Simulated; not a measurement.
# Pt(111) / 5.0 Å / 5 layers Tc(0001) / 4.5 Å / Pt(111): current against voltage, part 2 of 2

How does Pt(111) / 5.0 Å / 5 layers Tc(0001) / 4.5 Å / Pt(111) conduct as the bias rises, and where does the voltage fall?

unnamed code; plane-wave DFT, PBE, PAW files; density and current solved under bias between two reservoirs (Landauer), atoms on ideal sites; PAW set dft+soft_1.

So far. Step 2 (With a voltage probe of 50 meV): The biased cycles converged, and the potential of a lead differs from one period to the next by at most 29 meV, within some hundredths of an eV as wanted.

## 3. Coherent transport alone

The probe is taken away, which leaves coherent transport: elastic scattering and the film's resonances stay, the loss of phase and energy in the film goes, and states bound in the film are filled by rule, by the side they lie on.

Input file input.yaml:

```yaml
crystal:
  lattice:
    - [2.7731313745, 0.0, 0.0]
    - [-1.3865656872, 2.4016022183, 0.0]
    - [0.0, 0.0, 77.3721246994]
  atoms:
    - { symbol: Pt, position: [0.0, 0.0, 0.0904718596] }
    - { symbol: Pt, position: [0.3333333333, 0.6666666667, 0.1197363045] }
    - { symbol: Pt, position: [0.6666666667, 0.3333333333, 0.1490007495] }
    - { symbol: Pt, position: [0.0, 0.0, 0.1782651945] }
    - { symbol: Pt, position: [0.3333333333, 0.6666666667, 0.2075296395] }
    - { symbol: Pt, position: [0.6666666667, 0.3333333333, 0.2367940844] }
    - { symbol: Pt, position: [0.0, 0.0, 0.2660585294] }
    - { symbol: Pt, position: [0.3333333333, 0.6666666667, 0.2953229744] }
    - { symbol: Pt, position: [0.6666666667, 0.3333333333, 0.3245874193] }
    - { symbol: Pt, position: [0.0, 0.0, 0.3538518643] }
    - { symbol: Pt, position: [0.3333333333, 0.6666666667, 0.3831163093] }
    - { symbol: Tc, position: [0.6666666667, 0.3333333333, 0.4477390661] }
    - { symbol: Tc, position: [0.3333333333, 0.6666666667, 0.475485102] }
    - { symbol: Tc, position: [0.6666666667, 0.3333333333, 0.5032311378] }
    - { symbol: Tc, position: [0.3333333333, 0.6666666667, 0.5309771737] }
    - { symbol: Tc, position: [0.6666666667, 0.3333333333, 0.5587232096] }
    - { symbol: Pt, position: [0.0, 0.0, 0.6168836907] }
    - { symbol: Pt, position: [0.3333333333, 0.6666666667, 0.6461481357] }
    - { symbol: Pt, position: [0.6666666667, 0.3333333333, 0.6754125807] }
    - { symbol: Pt, position: [0.0, 0.0, 0.7046770256] }
    - { symbol: Pt, position: [0.3333333333, 0.6666666667, 0.7339414706] }
    - { symbol: Pt, position: [0.6666666667, 0.3333333333, 0.7632059156] }
    - { symbol: Pt, position: [0.0, 0.0, 0.7924703605] }
    - { symbol: Pt, position: [0.3333333333, 0.6666666667, 0.8217348055] }
    - { symbol: Pt, position: [0.6666666667, 0.3333333333, 0.8509992505] }
    - { symbol: Pt, position: [0.0, 0.0, 0.8802636955] }
    - { symbol: Pt, position: [0.3333333333, 0.6666666667, 0.9095281404] }
kpoints:
  mp_grid: { grid: [8, 8, 1] }
hamiltonian:
  xc: pbe
  pseudopotentials: { kind: paw, paw: { Pt: "soft_1/Pt.paw" } }
scf:
  occupations: { method: fermi_dirac, width: 0.1 }
  max_iter: 80
output:
  current_voltage:
    leads: [[4, 5], [20, 21]]
    bias: [0.5]
    kmesh: [16, 16]
    de: 0.036
    electrode_ends: [10, 16]
  write_potential: true
  write_density: true
  volumetric_format: npy
```

On the command line:

```bash
$ dft run input.yaml --threads 4 --pin off --max-ram 15360MiB --backend cpu --events-out ev --progress --plain --runs-dir out
```

Numbers of over 12 decimals in the logs are rounded to 6 here.

The log of the run:

```text
[...]
Crystal: 27 atoms, lattice volume = 515.295 Å³
Basis set: ecut = 500 eV, 12907 PW (Γ)
Bands: 283, of which v1, the nominal top of the filled ones, is band 236 counted from 1 (235 counted from 0)
Symmetry: 6 space group operations
[...]
k-points: 10 of 64 (time reversal used)
[...]
SCF iter   1: F=—  HF=-302585.260170 eV  |F-HF|=—  |Δ(HF+E_count)|=         —  Δρ=1.99e-1  dr2=3.27e4  ethr=3.10e-3  ⟨swp⟩=6.7  Hψ=10312  notcnv=0  defer=74
[...]
SCF iter  18: F=-302529.703121 eV  HF=-302529.703121 eV  |F-HF|=6.94e-8  |Δ(HF+E_count)|=   1.79e-8  Δρ=1.78e-6  dr2=7.21e-8  ethr=2.12e-11  ⟨swp⟩=12.3  Hψ=10035  notcnv=0
SCF 1 converged in 18 iterations: F = -302529.703121 eV  dr2 = 7.21e-8
[...]
bias +0 V, iteration  1: dr2 1.95e-1 eV, mean Fermi level 16.9758 eV
bias +0 V, iteration  2: dr2 1.28e-2 eV, mean Fermi level 16.9744 eV
bias +0 V, iteration  3: dr2 2.64e-3 eV, mean Fermi level 16.9761 eV
bias +0 V, iteration  4: dr2 3.08e-4 eV, mean Fermi level 16.9766 eV
bias +0 V, iteration  5: dr2 1.10e-4 eV, mean Fermi level 16.9771 eV
bias +0 V, iteration  6: dr2 1.90e-5 eV, mean Fermi level 16.9770 eV
bias +0 V, iteration  7: dr2 5.45e-6 eV, mean Fermi level 16.9770 eV
bias +0 V, iteration  8: dr2 3.60e-7 eV, mean Fermi level 16.9769 eV
bias +0 V, iteration  9: dr2 4.57e-8 eV, mean Fermi level 16.9769 eV
bias +0.5 V, iteration  1: dr2 2.98e3 eV, mean Fermi level 17.0183 eV
bias +0.5 V, iteration  2: dr2 5.32e2 eV, mean Fermi level 17.0032 eV
bias +0.5 V, iteration  3: dr2 2.00e1 eV, mean Fermi level 16.9909 eV
bias +0.5 V, iteration  4: dr2 1.94e0 eV, mean Fermi level 16.9948 eV
bias +0.5 V, iteration  5: dr2 6.68e-1 eV, mean Fermi level 16.9910 eV
bias +0.5 V, iteration  6: dr2 3.91e-1 eV, mean Fermi level 16.9920 eV
bias +0.5 V, iteration  7: dr2 9.97e-2 eV, mean Fermi level 16.9921 eV
bias +0.5 V, iteration  8: dr2 7.90e-4 eV, mean Fermi level 16.9925 eV
bias +0.5 V, iteration  9: dr2 1.12e-3 eV, mean Fermi level 16.9926 eV
bias +0.5 V, iteration 10: dr2 4.14e-4 eV, mean Fermi level 16.9931 eV
bias +0.5 V, iteration 11: dr2 1.79e-4 eV, mean Fermi level 16.9933 eV
bias +0.5 V, iteration 12: dr2 2.30e-5 eV, mean Fermi level 16.9932 eV
bias +0.5 V, iteration 13: dr2 8.01e-6 eV, mean Fermi level 16.9931 eV
bias +0.5 V, iteration 14: dr2 1.42e-6 eV, mean Fermi level 16.9931 eV
bias +0.5 V, iteration 15: dr2 1.99e-7 eV, mean Fermi level 16.9931 eV
bias +0.5 V, iteration 16: dr2 3.58e-8 eV, mean Fermi level 16.9931 eV
transmission: 186 of 1860 steps passed
transmission: 372 of 1860 steps passed
[...]
transmission: 1860 of 1860 steps passed
[...]
SCF converged after 18 iterations
Free energy (F): -302529.703121 eV
[...]
Internal energy: -302528.204100 eV  (E = F + TS)
E sigma→0 (E₀):  -302528.953611 eV
Entropy (-TS):   -1.499021 eV (-55.519 meV/atom)
Fermi energy:    16.972568 eV
[...]
--- Band table (eV; the first three rows and the last of 10) ---
  k-point 0: bands = [... 232 lower, 15.7992, 15.8825, 16.0152, 16.0152, 16.0608, 16.0608, 16.0614, 16.0614, ... 43 higher]
  k-point 1: bands = [... 232 lower, 15.8940, 15.9310, 15.9572, 16.0026, 16.0966, 16.0971, 16.1116, 16.2607, ... 43 higher]
  k-point 2: bands = [... 232 lower, 16.0332, 16.0483, 16.1833, 16.1837, 16.3179, 16.4660, 16.4667, 16.6005, ... 43 higher]
  k-point 9: bands = [... 232 lower, 17.0086, 17.0088, 17.0263, 17.0269, 17.8548, 18.6467, 18.6627, 19.2639, ... 43 higher]
--- Current–voltage curve ---
[...]
electrodes : end at 29.64 and 47.73 Å
  density    : 302 bands, filled at a thermal energy of 1.000e-1 eV; current at 300 K
[...]
At 0 V the conductance is 5.5902e-6 S, 8.3937e13 S/m².
  At 0.5 V, more electrons lie in bound states, which couple to no lead and are filled by their side, than have moved since 0 V: before a thin film that holds them the field can be low. See output.current_voltage.electrode_ends.
```

The job ended after 13 min (4 threads of Arm Neoverse V1, shared host; peak memory 4.6 GiB; 48 min of CPU time).

This step gave:

```yaml
conductance_at_0_v: 8.39e13 S/m²
conductance_at_0_v_per_cell: 0.07215 G₀
current_at_0p5_v: 3.01e-6 A
voltage_drop_at_0p5_v: 0.4908 V
i_v_at_the_lowest_positive_bias_per_cell: 0.07763 G₀
```

Cell area 6.660 Å². Current through one cell, I against bias:

```csv
bias (V),"current through one cell, I (μA)"
0.000,0
0.500,3.01
```

Curves for up to five of the biases; the window between the two Fermi levels is ±V/2. Transmission per spin, zone mean against energy, zero at the mean Fermi level; read off at these points:

```
energy (eV)     0 V   0.5 V
     -0.540       -  0.0695
     -0.504       -  0.0653
     -0.432       -  0.0753
     -0.396       -  0.0850
     -0.324       -  0.0668
     -0.288  0.0624  0.0432
     -0.252  0.0673  0.0750
     -0.216  0.0564   0.126
     -0.180  0.0464   0.125
     -0.144   0.101  0.0779
     -0.072   0.126  0.0748
     -0.036  0.0714  0.0958
      0.000  0.0617   0.114
      0.036  0.0665  0.0744
      0.072  0.0876  0.0511
      0.144  0.0625  0.0428
      0.180  0.0407  0.0567
      0.216  0.0376  0.0823
      0.288  0.0600  0.0976
      0.324       -   0.147
      0.396       -   0.114
      0.432       -  0.0913
      0.504       -  0.0665
      0.540       -   0.114
```

Open channels of the leads at 0 V, zone mean against energy, zero at the Fermi level:

| energy (eV) | channels left | channels right |
| --- | --- | --- |
| -0.288 | 1.91 | 1.91 |
| -0.252 | 1.91 | 1.91 |
| -0.216 | 1.81 | 1.81 |
| -0.180 | 2 | 2 |
| -0.144 | 2.05 | 2.05 |
| -0.108 | 1.98 | 1.98 |
| -0.072 | 2 | 2 |
| -0.036 | 1.98 | 1.98 |
| 0.000 | 1.84 | 1.84 |
| 0.036 | 1.82 | 1.82 |
| 0.072 | 1.62 | 1.62 |
| 0.108 | 1.35 | 1.35 |
| 0.144 | 1.30 | 1.30 |
| 0.180 | 1.23 | 1.23 |
| 0.216 | 1.16 | 1.16 |
| 0.252 | 1.09 | 1.09 |
| 0.288 | 1.07 | 1.07 |

Hartree potential energy less that at 0 V, planar mean, 0.5 V against z:

| z (Å) | Hartree potential energy less that at 0 V, planar mean, 0.5 V (eV) |
| --- | --- |
| 0.0 | 0.0137 |
| 2.5 | 0.129 |
| 5.0 | 0.240 |
| 7.5 | 0.266 |
| 10.0 | 0.266 |
| 12.5 | 0.265 |
| 15.0 | 0.262 |
| 17.5 | 0.261 |
| 20.0 | 0.261 |
| 22.5 | 0.262 |
| 25.0 | 0.265 |
| 27.5 | 0.265 |
| 30.0 | 0.260 |
| 32.5 | 0.0675 |
| 35.0 | -0.0460 |
| 37.5 | -0.108 |
| 40.0 | -0.117 |
| 42.5 | -0.0945 |
| 45.0 | -0.0948 |
| 47.5 | -0.230 |
| 50.0 | -0.233 |
| 52.5 | -0.232 |
| 55.0 | -0.230 |
| 57.5 | -0.228 |
| 60.0 | -0.228 |
| 62.5 | -0.230 |
| 65.0 | -0.232 |
| 67.5 | -0.233 |
| 70.0 | -0.233 |
| 72.5 | -0.207 |
| 75.0 | -0.0960 |

The conductance at 0 V is 8.4e13 S/m², 0.84 % under the 8.5e13 S/m² of the last finished run.

## 4. What came out

| Quantity | Value |
| --- | --- |
| conductance at 0 V, with the probe | 8.5e13 S/m² |
| current density at 0.5 V, with the probe | 4.27e13 A/m² |
| voltage drop at 0.5 V, with the probe | 0.491 V |

What this shows: With the voltage probe the junction passes 4.3e13 A/m² at 0.5 V and has a conductance of 8.5e13 S/m² at 0 V. With 0.073 G0 per surface cell the junction lies between tunnelling and contact. 98.2 % of the bias falls between the cuts in the two leads at 0.5 V, the rest at the reservoirs. On every other k-point the current with the probe differs by up to 4.9 % (at 0.5 V), a sign, though no proof, that the mesh serves. On every other k-point the current without the probe differs by up to 5.3 % (at 0.5 V), a sign, though no proof, that the mesh serves. With the voltage probe the current at 0.5 V is 0.946 times that of coherent transport alone; a probe lets electrons enter the film and leave at another wavevector and energy, and it also changes the film's filling under bias. Spin-orbit coupling is left out, which matters for Pt. Tc(0001) is stretched by 1.2 % in plane to fit Pt(111), at its own atomic volume.

[Logs are printed without paths, hosts, clocks, repeated set-up lines and the standing remarks that a program may print on its own settings, such as how far it seeks lower states.]

[Hosts, paths, dates, database ids (printed as entryN), source tags and the programs' standing remarks are cut or masked in the printed files.]
